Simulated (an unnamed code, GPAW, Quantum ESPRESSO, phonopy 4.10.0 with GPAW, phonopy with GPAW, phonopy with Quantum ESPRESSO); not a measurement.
# BeH2 (P-3m1): bases and programs for finite displacements, part 2 of 3

How far do programs and bases agree on the phonons of BeH2 (P-3m1)?

Quantum ESPRESSO 7.5; DFT LDA, plane waves, GBRV ultrasoft pseudopotentials (first level; the others are named where they enter).

So far, highest frequency (cm⁻¹): step 5 (from forces to phonons, Quantum ESPRESSO LDA (own cell)) 1420.

The structure was built from a prototype and need not be the compound's stable phase.

### 6. The level's own cell, GPAW LDA

A level has its own equilibrium cell, which is sought here; levels that aren't relaxed below take the first one's cell. Plane waves don't move with the atoms and converge with the cutoff; the PAW setups add fixed atomic parts.

This step: DFT LDA, scalar-relativistic, plane waves, GPAW PAW setups (GPAW 26.7.0).

File relax.py:

```python
import os
import numpy as np
from ase.io import read, write
from gpaw import GPAW, PW, FermiDirac
from ase.constraints import FixSymmetry
from ase.optimize import BFGS
from ase.filters import FrechetCellFilter

def calculator(label):
    return GPAW(mode=PW(850), xc='LDA', kpts={'size': (10, 10, 6), 'gamma': True}, occupations=FermiDirac(0.01),
                convergence={'forces': 1e-4, 'density': 1e-7}, maxiter=200, txt=label + '.txt')

atoms = read('POSCAR')
atoms.set_constraint(FixSymmetry(atoms, symprec=1e-3))
atoms.calc = calculator('relax')
opt = BFGS(FrechetCellFilter(atoms), trajectory='relax.traj')
if not opt.run(fmax=0.002, steps=80):
    raise RuntimeError('relaxation not converged')
print('cell', atoms.cell.cellpar().round(4), 'volume per atom', round(atoms.get_volume() / len(atoms), 4))
```

File POSCAR:

```
Be H 
 1.0000000000000000
     2.2903808247451600    0.0000000000000000    0.0000000000000000
    -1.1451904123725800    1.9835279785700630    0.0000000000000000
     0.0000000000000000    0.0000000000000000    3.9156188999999997
 Be  H  
   1   2
Direct
  0.0000000000000000  0.0000000000000000  0.0000000000000000
  0.3333333333333333  0.6666666666666666  0.2246972000000000
  0.6666666666666666  0.3333333333333333  0.7753027999999998
```

On the command line:

```console
$ mpirun -n 4 gpaw python relax.py
```

Output:

```text
[clock times left out]
Step          Energy          fmax
BFGS:    0      -11.116220        0.037905
BFGS:    1      -11.116294        0.035290
BFGS:    2      -11.116612        0.011893
BFGS:    3      -11.116621        0.011931
BFGS:    4      -11.116698        0.004929
BFGS:    5      -11.116701        0.001375
cell [  2.2981   2.2981   3.9177  90.      90.     120.    ] volume per atom 5.973
cell [  2.2981   2.2981   3.9177  90.      90.     120.    ] volume per atom 5.973
cell [  2.2981   2.2981   3.9177  90.      90.     120.    ] volume per atom 5.973
cell [  2.2981   2.2981   3.9177  90.      90.     120.    ] volume per atom 5.973
```

Relaxation path:

```csv
step,energy less that of the first step (eV),largest force (eV/Å),volume (Å³)
1,0.0000,0.0322,17.79
2,-0.0001,0.0276,17.80
3,-0.0004,0.0118,17.87
4,-0.0004,0.0119,17.87
5,-0.0005,0.0049,17.92
6,-0.0005,0.0014,17.92
```

| conventional cell, symmetrised | before | after | change |
| --- | --- | --- | --- |
| a (Å) | 2.290 | 2.298 | +0.3 % |
| b (Å) | 2.290 | 2.298 | +0.3 % |
| c (Å) | 3.916 | 3.918 | +0.1 % |
| volume (Å³/atom) | 5.93 | 5.97 | +0.7 % |

The relaxed structure:

```
Be H
1.0
     2.29813    0.00000    0.00000
    -1.14907    1.99024    0.00000
     0.00000    0.00000    3.91774
Be H
1 2
Direct
  0.00000 0.00000 0.00000
  0.33333 0.66667 0.22527
  0.66667 0.33333 0.77473
```

Numbers from this step:

```
volume per atom : 5.973 Å³
```

Its volume is 0.7 % above that of the first level. The cutoff is raised for this step, since the stress converges more slowly than the forces and a low one would shrink the cell.

### 7. Forces on displaced supercells, GPAW LDA (own cell)

File forces.py:

```python
import os
import numpy as np
from ase.io import read, write
from gpaw import GPAW, PW, FermiDirac
from glob import glob
from ase.parallel import parprint, world

def calculator(label):
    return GPAW(mode=PW(650), xc='LDA', kpts={'size': (5, 5, 3), 'gamma': True}, occupations=FermiDirac(0.01),
                convergence={'forces': 1e-4, 'density': 1e-7}, maxiter=200, txt=label + '.txt')

forces = []
for name in sorted(glob('POSCAR-*')):
    atoms = read(name, format='vasp')
    atoms.calc = calculator(name.replace('POSCAR', 'disp'))
    forces.append(atoms.get_forces())
    parprint(name, 'energy', round(atoms.get_potential_energy(), 6), 'eV  largest force', round(float(abs(forces[-1]).max()), 5), 'eV/A', flush=True)
if world.rank == 0:
    np.save('forces.npy', np.array(forces))
```

File POSCAR:

```
Be H 
 1.0000000000000000
     2.2981330735123922    0.0000000000000000    0.0000000000000000
    -1.1490665117561962    1.9902416373726997    0.0000000000000000
     0.0000000000000000    0.0000000000000000    3.9177442999999994
 Be  H  
   1   2
Direct
  0.0000000000000000  0.0000000000000000  0.0000000000000000
  0.3333333333333333  0.6666666666666666  0.2252728000000000
  0.6666666666666666  0.3333333333333333  0.7747271999999999
```

File displace.py:

```python
import phonopy
from phonopy.interface.calculator import read_crystal_structure, write_supercells_with_displacements

cell, info = read_crystal_structure('POSCAR', interface_mode='vasp')
ph = phonopy.Phonopy(cell, supercell_matrix=[2, 2, 2], primitive_matrix='P')
ph.generate_displacements(distance=0.02)
write_supercells_with_displacements('vasp', ph.supercell, ph.supercells_with_displacements)
ph.save('phonopy_disp.yaml')
print(len(ph.supercells_with_displacements), 'displaced supercells of', len(ph.supercell), 'atoms')
```

On the command line:

```console
$ python displace.py
$ mpirun -n 4 gpaw python forces.py
```

Output:

```text
POSCAR-001 energy -88.907556 eV  largest force 0.11613 eV/A
POSCAR-002 energy -88.90789 eV  largest force 0.09847 eV/A
POSCAR-003 energy -88.907875 eV  largest force 0.09999 eV/A
```

Numbers from this step:

| Item | Value |
| --- | --- |
| net force left over, by displaced cell | 0, 0, 0 eV/Å |

The largest force components lie between 0.098 and 0.12 eV/Å. The forces are taken at 650 eV, well under the cutoff of the relaxation, so they carry a larger basis error.

### 8. Force constants by phonopy, GPAW LDA (own cell)

File phonons.py:

```python
import numpy as np
import phonopy

ph = phonopy.load('phonopy_disp.yaml', produce_fc=False, is_nac=False)
f = np.load('forces.npy')
ph.forces = f - f.mean(axis=1, keepdims=True)
ph.produce_force_constants()
ph.symmetrize_force_constants()
ph.run_mesh([2, 2, 2], is_gamma_center=True)
for q, w, x in zip(ph.mesh.qpoints, ph.mesh.weights, ph.mesh.frequencies):
    print('q', np.round(q, 4), 'weight', w, 'THz', np.round(x, 3))
ph.run_mesh([15, 15, 15], is_gamma_center=True)
ph.run_thermal_properties(temperatures=[100, 300], cutoff_frequency=0.05)
for t, F, S, C in zip(*ph.thermal_properties.thermal_properties):
    print(f'T {t:.0f} K  F {F:.3f} kJ/mol  S {S:.3f} J/K/mol  Cv {C:.3f} J/K/mol')
```

On the command line:

```console
$ python phonons.py
```

Output:

```text
q [0. 0. 0.] weight 1 THz [-0.    -0.     0.    22.538 22.538 38.952 38.952 39.135 41.314]
q [-0.5  0.   0. ] weight 3 THz [ 9.376 10.291 21.067 31.557 34.054 35.434 36.117 40.465 42.425]
q [ 0.   0.  -0.5] weight 1 THz [ 2.069  2.069  4.714 23.268 23.268 38.752 38.752 41.055 41.186]
q [-0.5  0.  -0.5] weight 3 THz [ 9.703 10.154 20.824 31.75  34.738 35.042 35.826 40.765 42.411]
T 100 K  F 50.346 kJ/mol  S 1.941 J/K/mol  Cv 4.969 J/K/mol
T 300 K  F 48.627 kJ/mol  S 16.091 J/K/mol  Cv 24.085 J/K/mol
```

Worked out from the results:

```
highest optical zone-centre mode (no LO-TO term)                   : 1378 cm⁻¹
lowest optical zone-centre mode                                    : 751.8 cm⁻¹
lowest mode on the q mesh (acoustic ones at the zone centre apart) : 69.03 cm⁻¹
```

No LO-TO term; unit eigenvectors of the mass-weighted matrix. The modes at Γ (shares of kinetic energy by element, %):

| mode | frequency (cm⁻¹) | Be % | H % |
| --- | --- | --- | --- |
| 1 | 0.0 | 82 | 18 |
| 2 | 0.0 | 82 | 18 |
| 3 | 0.0 | 82 | 18 |
| 4 | 751.8 | 18 | 82 |
| 5 | 751.8 | 18 | 82 |
| 6 | 1299.3 | 0 | 100 |
| 7 | 1299.3 | 0 | 100 |
| 8 | 1305.4 | 18 | 82 |
| 9 | 1378.1 | 0 | 100 |

Displacements in mode 4 (751.8 cm⁻¹), the largest set to 1:
```
Be1 -0.05 -0.22  0.00
H2   0.23  1.00  0.00
H3   0.23  1.00  0.00
```

Displacements in mode 9 (1378.1 cm⁻¹), the largest set to 1:
```
Be1  0.00  0.00  0.00
H2   0.00  0.00  1.00
H3   0.00  0.00 -1.00
```

Frequencies (cm⁻¹) at each irreducible wavevector; negative means imaginary. Frequencies by wavevector:

```
q (fractions)  star  mode 1  mode 2  mode 3  mode 4  mode 5  mode 6  mode 7  mode 8  mode 9
        0 0 0     1       0       0       0   751.8   751.8    1299    1299    1305    1378
     -0.5 0 0     3   312.8   343.3   702.7    1053    1136    1182    1205    1350    1415
     0 0 -0.5     1   69.03   69.03   157.2   776.1   776.1    1293    1293    1369    1374
  -0.5 0 -0.5     3   323.7   338.7   694.6    1059    1159    1169    1195    1360    1415
```

Phonopy, no LO-TO term. The phonon branches at the labelled points (cm⁻¹):

```
    point  branch 1  branch 2  branch 3  branch 4  branch 5  branch 6  branch 7  branch 8  branch 9
        Γ         0         0         0       752       752      1299      1299      1305      1378
  halfway       218       290       521       890      1032      1222      1249      1339      1356
        M       313       343       703      1053      1136      1182      1205      1350      1415
  halfway       320       433       665      1090      1129      1190      1246      1336      1388
        K       330       570       570      1144      1144      1154      1317      1317      1346
  halfway       227       362       548       937      1077      1204      1263      1339      1340
        Γ         0         0         0       752       752      1299      1299      1305      1378
  halfway        49        49       112       764       764      1296      1296      1331      1383
        A        69        69       157       776       776      1293      1293      1369      1374
  halfway       256       293       517       904      1040      1240      1260      1337      1359
        L       324       339       695      1059      1159      1169      1195      1360      1415
  halfway       324       428       657      1094      1140      1184      1242      1345      1387
        H       327       563       563      1146      1146      1156      1324      1324      1336
  halfway       258       362       544       949      1081      1237      1254      1340      1342
        A        69        69       157       776       776      1293      1293      1369      1374
jump to L       324       339       695      1059      1159      1169      1195      1360      1415
  halfway       318       341       699      1056      1147      1176      1200      1355      1415
        M       313       343       703      1053      1136      1182      1205      1350      1415
jump to H       327       563       563      1146      1146      1156      1324      1324      1336
  halfway       329       567       567      1146      1146      1155      1320      1320      1341
        K       330       570       570      1144      1144      1154      1317      1317      1346
```

The phonon branches as a text plot (rows in cm⁻¹):

```
   1386 |************      ********************       *******
   1327 |*************************   *****  ***********   *******
   1268 |****      **   ******* *******      **   *******
   1209 |    *******     **            *******    ***    ****
   1150 |     ************              ************     ********
   1091 |    *    **   *  *            *    **   *  *
   1032 |      ***      *                ***      *      ****
    973 |   * *          *            * *          ***
    914 |  * *            **         * *              *
    855 |   *              **        **              * *
    796 | **                **   ****                 ***
    737 |*                    ***
    678 |      *****                     ****            ****
    619 |     *     * ***               *    ** ***
    560 |    *       **  **            *       *   **        ****
    501 |           *  *                      * **
    442 |   *      *    *  *          *      *    *  *
    383 |  *      *      **          *      *      **
    324 |    ***********    *          ************   *  ********
    265 |   ***         ** *          ***          *** *
    206 | ***             * **      ***              ***
    147 | **               ****  ****                  **
     88 |**                  ** ****                    *
     29 |*                    ***
         Γ       M   K        Γ   A       L    H       A|L M|H  K
```

The phonon density of states has structure finer than the step of the table below, so its rows give means over 50 cm⁻¹, whole bins alone (the curve runs from -10 to 1467 cm⁻¹). Peaks (cm⁻¹: height): Be 315.0: 0.0164, 621.5: 0.00722; H 1141.6: 0.0197, 1188.0: 0.0183, 1345.9: 0.0374.

Phonopy on the run's constants, 21x21x15 mesh, Gaussian sigma 10.5 cm-1. Phonon density of states against wavenumber; means over each step; values in 1/cm⁻¹/cell:

| wavenumber (cm⁻¹) | Be | H |
| --- | --- | --- |
| 50 | 1.8e-4 | 4.0e-5 |
| 100 | 7.0e-4 | 1.4e-4 |
| 150 | 0.00165 | 3.0e-4 |
| 200 | 0.00316 | 4.5e-4 |
| 250 | 0.00533 | 4.9e-4 |
| 300 | 0.0123 | 5.6e-4 |
| 350 | 0.00825 | 2.3e-4 |
| 400 | 0.00439 | 1.4e-4 |
| 450 | 0.00339 | 1.1e-4 |
| 500 | 0.00262 | 9.0e-5 |
| 550 | 0.00225 | 9.1e-5 |
| 600 | 0.00477 | 1.7e-4 |
| 650 | 0.00566 | 2.3e-4 |
| 700 | 0.00218 | 1.1e-4 |
| 750 | 9.7e-5 | 4.7e-4 |
| 800 | 2.7e-4 | 0.00187 |
| 850 | 2.0e-4 | 0.00224 |
| 900 | 1.4e-4 | 0.00258 |
| 950 | 9.9e-5 | 0.00302 |
| 1000 | 7.9e-5 | 0.00417 |
| 1050 | 7.2e-5 | 0.00646 |
| 1100 | 1.0e-4 | 0.00633 |
| 1150 | 3.4e-4 | 0.0150 |
| 1200 | 8.1e-4 | 0.0146 |
| 1250 | 4.3e-4 | 0.0133 |
| 1300 | 2.5e-4 | 0.0113 |
| 1350 | 2.4e-4 | 0.0283 |
| 1400 | 2.5e-5 | 0.00707 |

The highest mode goes from 1420 cm⁻¹ in the first level to 1415 cm⁻¹, in a cell 0.7 % larger, which alone would push it that way.

### 9. The two compared: Quantum ESPRESSO LDA GBRV ultrasoft 45 (own cell) and GPAW LDA 650 (own cell)

Modes are matched by rank at each shared wavevector, so modes of unlike symmetry can be paired where their order differs.

Worked out from the results:

| Item | Value |
| --- | --- |
| root-mean-square difference | 9.25 cm⁻¹ |
| largest difference | 18.81 cm⁻¹ |
| root-mean-square difference on the path | 8 cm⁻¹ |
| largest difference on the path | 18.8 cm⁻¹ |

The 12 of 33 modes that differ most. Frequencies side by side:

| q (reciprocal lattice) | mode | Quantum ESPRESSO LDA GBRV ultrasoft 45 (own cell) (cm⁻¹) | GPAW LDA 650 (own cell) (cm⁻¹) |
| --- | --- | --- | --- |
| 0 0 0 | 4 | 770.6 | 751.8 |
| 0 0 0 | 5 | 770.6 | 751.8 |
| -0.5 0 0 | 2 | 354.7 | 343.3 |
| -0.5 0 0 | 4 | 1065 | 1053 |
| -0.5 0 0 | 6 | 1191 | 1182 |
| 0 0 -0.5 | 4 | 794.1 | 776.1 |
| 0 0 -0.5 | 5 | 794.1 | 776.1 |
| 0 0 -0.5 | 6 | 1302 | 1293 |
| -0.5 0 -0.5 | 2 | 350.6 | 338.7 |
| -0.5 0 -0.5 | 4 | 1071 | 1059 |
| -0.5 0 -0.5 | 6 | 1178 | 1169 |
| -0.5 0 -0.5 | 7 | 1204 | 1195 |

Lines: Quantum ESPRESSO LDA GBRV ultrasoft 45 (own cell). Phonon branches along the path, in cm⁻¹:

```csv
point,branch 1,branch 2,branch 3,branch 4,branch 5,branch 6,branch 7,branch 8,branch 9
Γ,0,0,0,771,771,1308,1308,1309,1380
halfway,221,297,524,905,1044,1226,1258,1344,1361
M,319,355,706,1065,1138,1191,1213,1355,1420
halfway,325,442,669,1102,1133,1199,1253,1342,1394
K,336,577,577,1150,1150,1167,1323,1323,1352
halfway,233,367,552,951,1087,1208,1272,1343,1346
Γ,0,0,0,771,771,1308,1308,1309,1380
halfway,48,48,112,782,782,1305,1305,1334,1385
A,67,67,158,794,794,1302,1302,1372,1376
halfway,259,300,520,919,1052,1249,1264,1341,1364
L,329,351,698,1071,1161,1178,1204,1365,1420
halfway,330,437,661,1106,1145,1193,1249,1351,1392
H,333,569,569,1152,1152,1169,1330,1330,1342
halfway,263,367,548,963,1092,1241,1262,1343,1349
A,67,67,158,794,794,1302,1302,1372,1376
L,329,351,698,1071,1161,1178,1204,1365,1420
halfway,324,353,702,1068,1149,1185,1209,1360,1420
M,319,355,706,1065,1138,1191,1213,1355,1420
H,333,569,569,1152,1152,1169,1330,1330,1342
halfway,334,573,573,1151,1151,1168,1326,1326,1347
K,336,577,577,1150,1150,1167,1323,1323,1352
```

The same for GPAW LDA 650 (own cell):

| point | branch 1 | branch 2 | branch 3 | branch 4 | branch 5 | branch 6 | branch 7 | branch 8 | branch 9 |
| --- | --- | --- | --- | --- | --- | --- | --- | --- | --- |
| Γ | 0 | 0 | 0 | 752 | 752 | 1299 | 1299 | 1305 | 1378 |
| M | 313 | 343 | 703 | 1053 | 1136 | 1182 | 1205 | 1350 | 1415 |
| K | 330 | 570 | 570 | 1144 | 1144 | 1154 | 1317 | 1317 | 1346 |
| Γ | 0 | 0 | 0 | 752 | 752 | 1299 | 1299 | 1305 | 1378 |
| A | 69 | 69 | 157 | 776 | 776 | 1293 | 1293 | 1369 | 1374 |
| L | 324 | 339 | 695 | 1059 | 1159 | 1169 | 1195 | 1360 | 1415 |
| H | 327 | 563 | 563 | 1146 | 1146 | 1156 | 1324 | 1324 | 1336 |
| A | 69 | 69 | 157 | 776 | 776 | 1293 | 1293 | 1369 | 1374 |
| L | 324 | 339 | 695 | 1059 | 1159 | 1169 | 1195 | 1360 | 1415 |
| M | 313 | 343 | 703 | 1053 | 1136 | 1182 | 1205 | 1350 | 1415 |
| H | 327 | 563 | 563 | 1146 | 1146 | 1156 | 1324 | 1324 | 1336 |
| K | 330 | 570 | 570 | 1144 | 1144 | 1154 | 1317 | 1317 | 1346 |

The first set of phonon branches as a text plot (rows in cm⁻¹):

```
   1391 |*** ********       ********** ********       *******
   1332 |************************* *******  ************  *******
   1272 | ****     **   *******   *****      **   *******
   1213 |    *******     **            *******    ***    ****
   1154 |     ************              ************     ********
   1095 |    *   ***   *  *            *   ***   *  *    ***
   1036 |      **       *                **       **        *
    976 |   * *          ***          ***           **
    917 |  * *                       *                *
    858 |  **              **       ***              ***
    799 |**                 *********                  **
    740 |
    681 |      *****                     ****            ****
    621 |     *     * ****              *    ** ***
    562 |    *       **   *            *       **  **        ****
    503 |           *  *                      *  *
    444 |   *      *    *  *          *      *    *  *
    385 |  *     **      **          *      *      **
    325 |    ***********    *          ************   *  ********
    266 |   ***         ** *          **           *** *
    207 | ***             * **      **               ***
    148 | **               ****  ****                  **
     89 |**                  ** * **                    *
     30 |*                    ****
         Γ       M   K        Γ   A       L    H        L   H   K
```

Differences on the mesh leave out the acoustic modes at Γ and count each listed wavevector once.

The largest difference on the solved modes is 18.8 cm⁻¹, 1.3 % of the first level's highest frequency, between 771 and 752 cm⁻¹ as paired by rank.

### 10. Atoms to rest in the given cell, GPAW LDA szp(dzp)

The cell is kept, and the atoms are brought to rest at this level, so that the force constants belong to its own geometry. Atomic orbitals (szp(dzp)) on a grid make a smaller and less complete basis than plane waves.

This step: DFT LDA, scalar-relativistic, numerical atomic orbitals (szp(dzp)), GPAW PAW setups (GPAW 26.7.0).

File relax.py:

```python
import os
import numpy as np
from ase.io import read, write
from gpaw import GPAW, FermiDirac
from ase.constraints import FixSymmetry
from ase.optimize import BFGS

def calculator(label):
    return GPAW(mode='lcao', basis='szp(dzp)', h=0.14, xc='LDA', kpts={'size': (10, 10, 6), 'gamma': True},
                occupations=FermiDirac(0.01), convergence={'density': 1e-7}, maxiter=200, txt=label + '.txt')

atoms = read('POSCAR')
atoms.set_constraint(FixSymmetry(atoms, symprec=1e-3))
atoms.calc = calculator('relax')
opt = BFGS(atoms, trajectory='relax.traj')
if not opt.run(fmax=0.002, steps=80):
    raise RuntimeError('relaxation not converged')
print('cell', atoms.cell.cellpar().round(4), 'volume per atom', round(atoms.get_volume() / len(atoms), 4))
```

File POSCAR:

```
Be H 
 1.0000000000000000
     2.2903808247451600    0.0000000000000000    0.0000000000000000
    -1.1451904123725800    1.9835279785700630    0.0000000000000000
     0.0000000000000000    0.0000000000000000    3.9156188999999997
 Be  H  
   1   2
Direct
  0.0000000000000000  0.0000000000000000  0.0000000000000000
  0.3333333333333333  0.6666666666666666  0.2246972000000000
  0.6666666666666666  0.3333333333333333  0.7753027999999998
```

On the command line:

```console
$ mpirun -n 4 gpaw python relax.py
```

Output:

```text
[clock times left out]
Step          Energy          fmax
BFGS:    0      -10.296711        0.204895
BFGS:    1      -10.297847        0.183454
BFGS:    2      -10.302313        0.011236
BFGS:    3      -10.302329        0.000414
cell [  2.2904   2.2904   3.9156  90.      90.     120.    ] volume per atom 5.9296
cell [  2.2904   2.2904   3.9156  90.      90.     120.    ] volume per atom 5.9296
cell [  2.2904   2.2904   3.9156  90.      90.     120.    ] volume per atom 5.9296
cell [  2.2904   2.2904   3.9156  90.      90.     120.    ] volume per atom 5.9296
```

Step by step:

```
step  energy less that of the first step (eV)  largest force (eV/Å)
   1                                   0.0000                0.2049
   2                                  -0.0011                0.1835
   3                                  -0.0056                0.0112
   4                                  -0.0056                0.0004
```

The atoms that moved most (Å):

```
atom     dx     dy      dz  length
  H2  0.000  0.000   0.027   0.027
  H3  0.000  0.000  -0.027   0.027
```

Final coordinates:

```xyz
3
Lattice="2.2904 0.0000 0.0000 -1.1452 1.9835 0.0000 0.0000 0.0000 3.9156" Properties=species:S:1:pos:R:3 pbc="T T T"
Be    0.0000    0.0000    0.0000
H     0.0000    1.3224    0.9064
H     1.1452    0.6612    3.0093
```

Worked out from the results:

```yaml
volume_per_atom: 5.930 Å³
```

The free energy falls by 1.9 meV an atom, and the optimiser's largest gradient ends at 4.1e-4 eV/Å.

(Continued in part 3 of 3.)

[Host names and launcher messages were left out of these logs when they were recorded.]

[Logs are printed without paths, hosts, clocks, repeated set-up lines and the standing remarks that a program may print on its own settings, such as how far it seeks lower states.]

[Hosts, paths, dates, database ids (printed as entryN), source tags and the programs' standing remarks are cut or masked in the printed files.]
